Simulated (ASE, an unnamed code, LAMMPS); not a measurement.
# Convergence of a linear-scaling basis for (13,13) carbon nanotube (156 atoms)

Aim: test how closely localised support functions follow the reference on (13,13) carbon nanotube (156 atoms), and at what cost. A setting counts as converged where the r.m.s. difference of forces stays under 1 % of the r.m.s. force.

Calculated with the unnamed code; Kohn-Sham DFT, r2SCAN+D4, PAW (set soft_2), plane waves.

## 1. The structure

The cell holds 156 atoms: 156 C. Its edges and angles: a = 26.574 Å, b = 26.617 Å, c = 7.266 Å, α = 90.0°, β = 90.0°, γ = 90.0°. It derives from C (graphene). Graphene sheet (a = 2.46 Å) rolled into a (13,13) tube of diameter 17.63 Å, 3 periods, 9 Å of vacuum; minimised with a classical potential (one cell length free). Vacuum lies along a and b. The structure repeats along c.

Before any run, some limits are plain. Beside vacuum, support functions can miss their usual error bounds without a warning.

## 2. The classical run that made the cell

A minimisation with a classical potential prepares the built cell.

This step: classical potential: AIREBO (Stuart, Tutein and Harrison, J. Chem. Phys. 112, 6472 (2000)) (LAMMPS stable Jul 2025 - Update 4).

Contents of in.lammps:

```
units metal
atom_style atomic
boundary p p p
atom_modify map array
read_data structure.data
pair_style airebo 3.0 1 1
pair_coeff * * CH.airebo C
thermo_style custom step temp pe press lx ly lz fmax
thermo 200
min_style cg
minimize 0 1e-4 3000 30000
fix box all box/relax z 0.0 vmax 0.001
minimize 0 1e-4 3000 30000
unfix box
minimize 0 1e-4 2000 20000
write_data relaxed.data nocoeff
```

The run is started by

```
lmp -in in.lammps -log log.lammps -screen none -nocite
```

Log:

```text
LAMMPS (22 Jul 2025 - Update 4)
  156 atoms
   Step          Temp          PotEng         Press            Lx             Ly             Lz            Fmax     
         0   0             -1153.6085     -31753.549      26.574325      26.617199      7.38           0.12222103   
        50   0             -1155.1665     -11538.254      26.574325      26.617199      7.38           9.3788878e-06
Loop on 1 procs for 50 steps with 156 atoms
Minimization stats:
  Stopping criterion = force tolerance
  Energy initial, next-to-last, final = 
     -1153.60851214704  -1155.16646871487  -1155.16646871514
  Force two-norm initial, final = 1.5259017 7.1429494e-05
  Force max component initial, final = 0.12222103 9.3788878e-06
  Iterations, force evaluations = 50 99
   Step          Temp          PotEng         Press            Lx             Ly             Lz            Fmax     
[... 2 lines left out ...]
Loop on 1 procs for 90 steps with 156 atoms
Minimization stats:
  Stopping criterion = force tolerance
  Energy initial, next-to-last, final = 
     -1155.16646871514  -1156.03744313048  -1156.03744313048
  Force two-norm initial, final = 112.72831 9.2319991e-05
  Force max component initial, final = 112.72831 1.4089339e-05
  Iterations, force evaluations = 90 166
   Step          Temp          PotEng         Press            Lx             Ly             Lz            Fmax     
       140   0             -1156.0374     -6.7994273      26.574325      26.617199      7.2660443      1.4089339e-05
       141   0             -1156.0374     -6.8000684      26.574325      26.617199      7.2660443      9.1394157e-06
Loop on 1 procs for 1 steps with 156 atoms
Minimization stats:
  Stopping criterion = force tolerance
  Energy initial, next-to-last, final = 
     -1156.03744313048  -1156.03744313048  -1156.03744313058
  Force two-norm initial, final = 9.1618751e-05 7.0304454e-05
  Force max component initial, final = 1.4089339e-05 9.1394157e-06
  Iterations, force evaluations = 1 2
```

## 3. Plane-wave single point

This run is the reference for what follows, at a cutoff of 500 eV.

Contents of input.yaml:

```yaml
crystal:
  lattice:
    - [26.57432, 0.0, 0.0]
    - [0.0, 26.6172, 0.0]
    - [0.0, 0.0, 7.26604]
  atoms:
    - { symbol: C, position: [0.82573, 0.52626, 0.17451] }
    - { symbol: C, position: [0.82256, 0.55232, 0.00784] }
    - { symbol: C, position: [0.80996, 0.60332, 0.00784] }
    - { symbol: C, position: [0.80063, 0.62786, 0.17451] }
    - { symbol: C, position: [0.77617, 0.67437, 0.17451] }
    - { symbol: C, position: [0.76123, 0.69597, 0.00784] }
    - { symbol: C, position: [0.72634, 0.73528, 0.34117] }
    - { symbol: C, position: [0.70666, 0.75269, 0.17451] }
    - { symbol: C, position: [0.66337, 0.78253, 0.17451] }
    - { symbol: C, position: [0.64009, 0.79474, 0.00784] }
    - { symbol: C, position: [0.5909, 0.81337, 0.00784] }
    - { symbol: C, position: [0.56537, 0.81966, 0.17451] }
    - { symbol: C, position: [0.51315, 0.826, 0.17451] }
    - { symbol: C, position: [0.48685, 0.826, 0.00784] }
    - { symbol: C, position: [0.43463, 0.81966, 0.34117] }
    - { symbol: C, position: [0.4091, 0.81337, 0.17451] }
    - { symbol: C, position: [0.35991, 0.79474, 0.17451] }
    - { symbol: C, position: [0.33663, 0.78253, 0.00784] }
    - { symbol: C, position: [0.29334, 0.75269, 0.00784] }
    - { symbol: C, position: [0.27366, 0.73528, 0.17451] }
    - { symbol: C, position: [0.23877, 0.69597, 0.17451] }
    - { symbol: C, position: [0.22383, 0.67437, 0.00784] }
    - { symbol: C, position: [0.19937, 0.62786, 0.00784] }
    - { symbol: C, position: [0.19004, 0.60332, 0.17451] }
    - { symbol: C, position: [0.17744, 0.55232, 0.17451] }
    - { symbol: C, position: [0.17427, 0.52626, 0.00784] }
    - { symbol: C, position: [0.17427, 0.47374, 0.00784] }
    - { symbol: C, position: [0.17744, 0.44768, 0.17451] }
    - { symbol: C, position: [0.19004, 0.39668, 0.17451] }
    - { symbol: C, position: [0.19937, 0.37214, 0.00784] }
    - { symbol: C, position: [0.22383, 0.32563, 0.00784] }
    - { symbol: C, position: [0.23877, 0.30403, 0.17451] }
    [... 118 atom lines left out ...]
    - { symbol: C, position: [0.76123, 0.30403, 0.67451] }
    - { symbol: C, position: [0.77617, 0.32563, 0.84117] }
    - { symbol: C, position: [0.80063, 0.37214, 0.84117] }
    - { symbol: C, position: [0.80996, 0.39668, 0.67451] }
    - { symbol: C, position: [0.82256, 0.44768, 0.67451] }
    - { symbol: C, position: [0.82573, 0.47374, 0.84117] }
kpoints:
  mp_grid: { grid: [1, 1, 2] }
hamiltonian:
  xc: r2scan
  dispersion: d4
scf:
  occupations: { method: gaussian, width: 0.025 }
output:
  forces: true
  populations: intrinsic
  dos:
    method: { smearing: { sigma: 0.15 } }
    de: 0.1
    projected: { site_lists: { C: [C] } }
  eigenvalues: true
  write_density: true
  write_potential: true
  volumetric_format: npy
```

The run is started by

```
dft run input.yaml --threads 8 --pin off --max-ram 15872MiB --backend cpu --events-out ev --progress --plain --runs-dir out
```

Log:

```text
Warning: the atoms were moved onto the symmetric positions of the space group found under crystal.symmetry.tolerance 1.0e-5 (fractional; no operation is sought that the atoms, as they stand in a round, miss by more than twice it, and no atom is moved by as much as it), and the run uses the moved positions. [...]
Engine: dft, aarch64-unknown-linux-gnu
Pseudopotentials: kind: paw
Pseudopotential: C, paw, valence charge 4, recommended cutoff 500 eV (meta_gga), C.paw
Functional definition: r2SCAN
  parameter k0 = 0.174
  parameter k1 = 0.065
  parameter a1 = 4.9479
  exchange = r2scan_x(k0 = k0, k1 = k1, a1 = a1)
  correlation = r2scan_c
Crystal: 156 atoms, lattice volume = 5139.517 Å³
Basis set: ecut = 500 eV, 130607 PW (Γ), exchange–correlation on 800×800×216 points (64 copies of the dense FFT grid, shifted against one another)
Bands: 468, of which v1, the nominal top of the filled ones, is band 312 counted from 1 (311 counted from 0)
Symmetry: 24 space group operations
Space group: Pmma (ITA 51), of the structure as read, at distance tolerance 1.7e-4 Å
k-points: 2
Non-local potential: C, projectors of the file, l = 0: 2, l = 1: 2, l = 2: 1
PAW form: soft (Blöchl's): semilocal exchange-correlation on the pseudo side does not see the compensation charge
PAW frozen core: C, regenerated for the run's functional (the file was generated under x = pbe(κ = 0.804, μ = 0.219515), c = pbe(β = 0.066725))
PAW one-centre angular grid: C, 302 points (default); XC on 239 of its mesh's 2573 points in the sphere
Initial density: superposition of atomic densities (neutral atoms: chi_scale 0, normalization atom), corrected by the library's trained network
Initial wavefunctions: pseudopotential atomic-orbital guess
Functional: x = r2scan, c = r2scan; τ floored in thin density (d = 2e-4 eV/Å³)
SCF iter   1: F=—  HF=-39252.735932 eV  |F-HF|=—  |Δ(HF+E_count)|=         —  Δρ=4.33e-3  dr2=6.14e-1  dr2_τ=3.62e1  ethr=1.77e-3  ⟨swp⟩=8.0  Hψ=8692  notcnv=0  defer=264
preconditioner: auto → LDOS  [insulator: Δε(μ)=0.079 eV  Ē_g=17.278 eV  σ=0.025 eV  W_gap=0.97  n_scr=624 (ndim 8)  ℏωp=12.9 eV  f_vac=0.699  D(μ)=7.62/eV (n_scr^D=12)  ε∞_Penn≈1.6  β→1.0]
SCF iter   2: F=—  HF=-39256.186009 eV  |F-HF|=—  |Δ(HF+E_count)|=    3.45e0  Δρ=1.78e-3  dr2=6.66e-1  dr2_τ=7.02e-3  ethr=9.85e-5  ⟨swp⟩=4.0  Hψ=2847  notcnv=0  defer=300
SCF iter   3: F=—  HF=-39256.027496 eV  |F-HF|=—  |Δ(HF+E_count)|=   1.59e-1  Δρ=6.47e-4  dr2=9.28e-2  dr2_τ=1.00e-3  ethr=9.85e-5  ⟨swp⟩=3.5  Hψ=1819  notcnv=0  defer=300
SCF iter   4: F=—  HF=-39256.003377 eV  |F-HF|=—  |Δ(HF+E_count)|=   2.41e-2  Δρ=1.46e-4  dr2=4.64e-3  dr2_τ=2.19e-5  ethr=1.49e-5  ⟨swp⟩=2.0  Hψ=1732  notcnv=0  defer=300
SCF iter   5: F=—  HF=-39256.002246 eV  |F-HF|=—  |Δ(HF+E_count)|=   1.13e-3  Δρ=1.72e-5  dr2=6.60e-5  dr2_τ=2.20e-7  ethr=7.43e-7  ⟨swp⟩=2.0  Hψ=1771  notcnv=0  defer=300
SCF iter   6: F=—  HF=-39256.002285 eV  |F-HF|=—  |Δ(HF+E_count)|=   3.95e-5  Δρ=3.87e-6  dr2=2.55e-6  dr2_τ=7.78e-8  ethr=1.06e-8  ⟨swp⟩=3.0  Hψ=2191  notcnv=0  defer=300
SCF iter   7: F=-39256.002285 eV  HF=-39256.002285 eV  |F-HF|=6.53e-8  |Δ(HF+E_count)|=   7.04e-7  Δρ=1.02e-6  dr2=8.23e-8  dr2_τ=5.02e-9  ethr=1.60e-11  ⟨swp⟩=154.5  Hψ=28511  notcnv=0
SCF 1 converged in 7 iterations: F = -39256.002285 eV  dr2 = 8.23e-8
  greatest PAW one-centre occupation: 0.696 electrons in one spin orbital (limit 2), on the C atom at site 155 (counted from 0), in its partial waves of l = 0
WARN: The output density's exchange-correlation potential varies sharply where the density is thin. Do not read a vacuum level from v_tot or v_xc, or from such a field of the output density. On a cell that repeats whose density bears no net charge and no dipole along the vacuum's axis use v_es (v_loc + v_h of the components); [...]
SCF converged after 7 iterations
the last check of whether an eigenvalue changes by more than its tolerance under the output density was not made (no_room)
Free energy (F): -39256.002285 eV
Harris-Foulkes:  -39256.002285 eV  (|F-HF|=6.53e-8)
Internal energy: -39256.000245 eV  (E = F + TS)
E sigma→0 (E₀):  -39256.001265 eV
Entropy (-TS):   -0.002039 eV (-0.013 meV/atom)
Fermi energy:    -1.135802 eV
--- Per-component energies (eV) ---
  E_band       = -6941.117438
  E_kinetic    = 14383.508070
  E_local      = -190989.493877  (includes V_loc(G=0)·N_el)
  E_nonlocal   = 4256.552854
  E_hartree    = 88093.432582
  E_xc         = -7413.973158
  E_vxc        = -10282.235217  (∫ρ·V_xc dr)
  E_paw        = -15757.788660  (= ΣΔE_a)
  E_vpaw       = -1079.161108  (= ΣTr[D̂ρ^β])
  E_aug_tail   = 0.000872  (compensation charges beyond the density's cutoff)
  E_vtau       = 582.795278  (kinetic-family band-sum trace: ∫τ·v_τ [+ j·A + Jᵃ·Aᵃ] dr)
  E_ewald      = 68181.602426
  E_disp       = -5.976652  (pairwise vdW)
  E_core_change = -3.864703  (= ΣΔE_core)
  E_smearing   = -0.002039  (= −TS)
  E_closure    = 0.000000  (closes the sum)
  Σ components = -39256.002285   (vs F -39256.002285, Δ=0.00e0)
--- Forces (eV/Å), atoms counted from 1 ---
  atom   1  C      0.12840122    -0.16624992    -0.00000000
  atom   2  C      0.08180852     0.20172305     0.00000000
  atom   3  C      0.16644537    -0.14248399     0.00000000
  atom   4  C      0.02959921     0.22085877     0.00000000
  atom   5  C      0.19691404    -0.10122858     0.00000000
  atom   6  C     -0.01882194     0.21329963     0.00000000
  atom   7  C      0.20927809    -0.04283258     0.00000000
  atom   8  C     -0.06703824     0.20027732     0.00000000
  atom   9  C      0.20935359     0.01192230    -0.00000000
  atom  10  C     -0.11636032     0.17771024    -0.00000000
  atom  11  C      0.20734305     0.05969810    -0.00000000
  atom  12  C     -0.14951750     0.14649410    -0.00000000
  atom  13  C      0.17637759     0.10650111    -0.00000000
  atom  14  C     -0.17637759     0.10650111     0.00000000
[...]
atom 155  C      0.08180852    -0.20172305    -0.00000000
  atom 156  C      0.12840122     0.16624992     0.00000000
  max |Σ_I F_I| component: 6.11e-16 eV/Å
--- Band table (eV) ---
  k-point 0: bands = ["-22.4301", "-22.3913", "-22.3912", "-22.2749", [... 452 levels ...], "6.2585", "6.3549", "6.3549", "6.3584", "6.3584", "6.4155", "6.4155", "6.4241", "6.4346", "6.4375", "6.4385", "6.5294"]
  k-point 1: bands = ["-21.8947", "-21.8947", "-21.8561", "-21.8561", [... 452 levels ...], "6.5530", "6.5530", "6.7876", "6.7876", "6.7953", "6.7953", "6.8534", "6.8534", "6.8720", "6.8720", "6.8994", "6.8995"]
--- intrinsic populations: 156 sites ---
  site symbol       q [e]
     0      C      4.0000
     1      C      4.0000
     2      C      4.0000
[...]
155      C      4.0000
  spilling = 0.000000 (of n_electrons = 624.000000)
```

Wall time 15 min (8 threads of Arm Neoverse V1, shared host); peak memory 15 GiB; 1.9 h of CPU time.

In the SCF lines HF is the Harris–Foulkes energy and dr2 the Hartree energy of the density residual, in eV; the loop may stop once dr2 is under the threshold and the program's other checks hold. Hψ counts applications of the Hamiltonian.

The program notes that it cut back its work space to fit the memory limit, positions were snapped to a detected symmetry and the exchange-correlation potential is rough where the density is thin. Further notices: eigenvalue check ram shed.

Read from the output:

* free energy: -39256.0023 eV
* free energy per atom: -251.6410 eV/atom
* SCF cycles: 7
* r.m.s. force component: 0.1236 eV/Å
* longest force: 0.2228 eV/Å
* Fermi energy: -1.136 eV

Length of the force by element and coordination:

```csv
element,coordination,atoms,mean length of the force (eV/Å),spread,least,most
C,all,156,0.214,0.0048,0.206,0.223
```

Intrinsic-atomic-orbital charges by element and coordination:

```csv
element,coordination,atoms,mean charge (e),spread,least,most
C,all,156,0,0,0,0
```

States in the cell by windows of 1 eV, zero at the Fermi level; the larger projections on atomic orbitals stand beside the total:

```csv
from (eV),to (eV),total,C p
-10,-9,30.3,25.4
-9,-8,50.2,44.3
-8,-7,55.0,51.9
-7,-6,61.5,58.9
-6,-5,48.9,47.1
-5,-4,39.4,39.0
-4,-3,32.6,32.4
-3,-2,35.6,35.5
-2,-1,6.7,6.7
-1,0,6.1,6.0
0,1,5.9,5.9
1,2,21.4,20.5
2,3,27.2,26.0
3,4,25.8,17.5
4,5,43.8,13.0
```

Between -22 and -10 eV lie 258 more states.

The levels nearest the highest filled one (over half full), pooled over k-points and spins:

```csv
level less the highest filled one (eV),occupation
-0.647,2
-0.647,2
-0.647,2
-0.647,2
0,1.98
0,1.98
0.081,0.022
0.081,0.022
0.708,0
0.708,0
0.709,0
0.709,0
```

Valence density in the ca plane at fractional y = 0.180, with atoms of C within 0.2 Å of it. It is the smooth field of the valence electrons, not physical close to the nuclei.

Values in e/Å³, 13 rows by 16 columns, each cell a mean:
```
0.0 0.0 0.0 0.0 0.0 0.0 0.0 0.0 0.0 0.0 0.0 0.0 0.0 0.0 0.0 0.0
0.0 0.0 0.0 0.0 0.0 0.0 0.0 0.0 0.0 0.0 0.0 0.0 0.0 0.0 0.0 0.0
0.0 0.0 0.0 0.0 0.0 0.0 0.0 0.0 0.0 0.0 0.0 0.0 0.0 0.0 0.0 0.0
0.0 0.0 0.0 0.0 0.0 0.0 0.0 0.0 0.0 0.0 0.0 0.0 0.0 0.0 0.0 0.0
0.6 0.4 0.2 0.2 0.4 0.6 0.5 0.3 0.2 0.3 0.6 0.6 0.3 0.2 0.3 0.5
1.1 1.2 1.4 1.4 1.2 1.1 1.2 1.4 1.4 1.3 1.1 1.1 1.3 1.4 1.4 1.2
1.4 1.3 1.2 1.2 1.3 1.4 1.3 1.2 1.2 1.2 1.3 1.3 1.2 1.2 1.2 1.3
1.3 1.3 1.2 1.2 1.3 1.3 1.3 1.2 1.2 1.2 1.3 1.3 1.2 1.2 1.2 1.3
0.2 0.3 0.5 0.5 0.3 0.2 0.2 0.4 0.5 0.3 0.2 0.2 0.3 0.5 0.4 0.2
0.0 0.0 0.0 0.0 0.0 0.0 0.0 0.0 0.0 0.0 0.0 0.0 0.0 0.0 0.0 0.0
0.0 0.0 0.0 0.0 0.0 0.0 0.0 0.0 0.0 0.0 0.0 0.0 0.0 0.0 0.0 0.0
0.0 0.0 0.0 0.0 0.0 0.0 0.0 0.0 0.0 0.0 0.0 0.0 0.0 0.0 0.0 0.0
0.0 0.0 0.0 0.0 0.0 0.0 0.0 0.0 0.0 0.0 0.0 0.0 0.0 0.0 0.0 0.0
```
Columns run along c (7.3 Å), rows up along a (26.6 Å). Atoms in or near the plane, at fractional coordinates: C at (0.17, 0.41), C at (0.01, 0.43), C at (0.01, 0.49), C at (0.17, 0.51), C at (0.17, 0.57), C at (0.01, 0.59), C at (0.51, 0.41), C at (0.34, 0.43), C at (0.34, 0.49), C at (0.51, 0.51), C at (0.51, 0.57), C at (0.34, 0.59), C at (0.84, 0.41), C at (0.67, 0.43) and more.

Electrostatic potential energy in the ca plane at fractional y = 0.180, with atoms of C within 0.2 Å of it. With pseudopotentials it is smooth inside the atoms' cores, unlike the true potential.

Values in eV, 13 rows by 16 columns, each cell a mean:
```
  3   3   3   3   3   3   3   3   3   3   3   3   3   3   3   3
  3   3   3   3   3   3   3   3   3   3   3   3   3   3   3   3
  3   3   3   3   3   3   3   3   3   3   3   3   3   3   3   3
  3   3   3   3   3   3   3   3   3   3   3   3   3   3   3   3
 -8  -3  -1  -1  -3  -8  -5  -1  -1  -2  -6  -6  -2  -1  -1  -4
-30 -21 -32 -32 -21 -30 -24 -26 -35 -22 -28 -28 -21 -35 -27 -23
-33 -21 -28 -28 -21 -33 -25 -24 -31 -20 -30 -30 -20 -31 -24 -25
-32 -21 -29 -29 -21 -32 -25 -24 -32 -20 -30 -30 -20 -32 -24 -25
  0  -1  -5  -5  -1   0  -1  -3  -6  -2   0   0  -2  -6  -3  -1
  3   3   3   3   3   3   3   3   3   3   3   3   3   3   3   3
  3   3   3   3   3   3   3   3   3   3   3   3   3   3   3   3
  3   3   3   3   3   3   3   3   3   3   3   3   3   3   3   3
  3   3   3   3   3   3   3   3   3   3   3   3   3   3   3   3
```
Columns run along c (7.3 Å; values clipped at the 3rd and 97th percentile), rows up along a (26.6 Å). Atoms in or near the plane, at fractional coordinates: C at (0.17, 0.41), C at (0.01, 0.43), C at (0.01, 0.49), C at (0.17, 0.51), C at (0.17, 0.57), C at (0.01, 0.59), C at (0.51, 0.41), C at (0.34, 0.43), C at (0.34, 0.49), C at (0.51, 0.51), C at (0.51, 0.57), C at (0.34, 0.59), C at (0.84, 0.41), C at (0.67, 0.43) and more.

Intrinsic-atomic-orbital charges run from -0.00 to +0.00 e. Within 0.4 eV of the Fermi level the largest share is C p (100 % of the projected weight).

## 4. Distances and neighbours

Bonds and neighbours are counted at the geometry of the runs.

Normalised to the volume that the atoms fill. Pair distribution function in bins of 0.1 Å:

```csv
r (Å),total
1.25,0.00
1.35,22.00
1.45,0.00
1.55,0.00
1.65,0.00
1.75,0.00
1.85,0.00
1.95,0.00
2.05,0.00
2.15,0.00
2.25,0.00
2.35,0.00
2.45,14.10
2.55,0.00
2.65,0.00
2.75,5.40
2.85,0.00
2.95,0.00
3.05,0.00
3.15,0.00
3.25,0.00
3.35,0.00
3.45,0.00
3.55,0.00
3.65,6.15
3.75,0.00
3.85,0.00
3.95,0.00
4.05,0.00
4.15,4.77
4.25,0.00
4.35,0.00
4.45,0.00
4.55,0.00
4.65,0.00
4.75,0.00
4.85,3.57
4.95,1.12
5.05,2.19
5.15,0.00
5.25,0.00
5.35,0.00
5.45,0.00
5.55,1.35
```

Bonds by pair of elements; cutoffs follow the first minimum of g(r), held within bounds set by covalent radii, and pairs that aren't listed don't count as bonded:

```csv
pair A-B,cutoff (Å),bonds,mean length (Å),spread (Å),shortest (Å),B about A,A about B
C-C,1.77,234,1.40,0,1.40,3,3
```

How many atoms have how many bonded neighbours:

```csv
element,mean,3
C,3,156
```

(Continued in part 2 of 2.)

[Long decimals in the printed logs are rounded to 6 places.]

[Logs are printed without paths, hosts, clocks, repeated set-up lines and the standing remarks that a program may print on its own settings, such as how far it seeks lower states.]

[Hosts, paths, dates, database ids (printed as entryN), source tags and the programs' standing remarks are cut or masked in the printed files.]
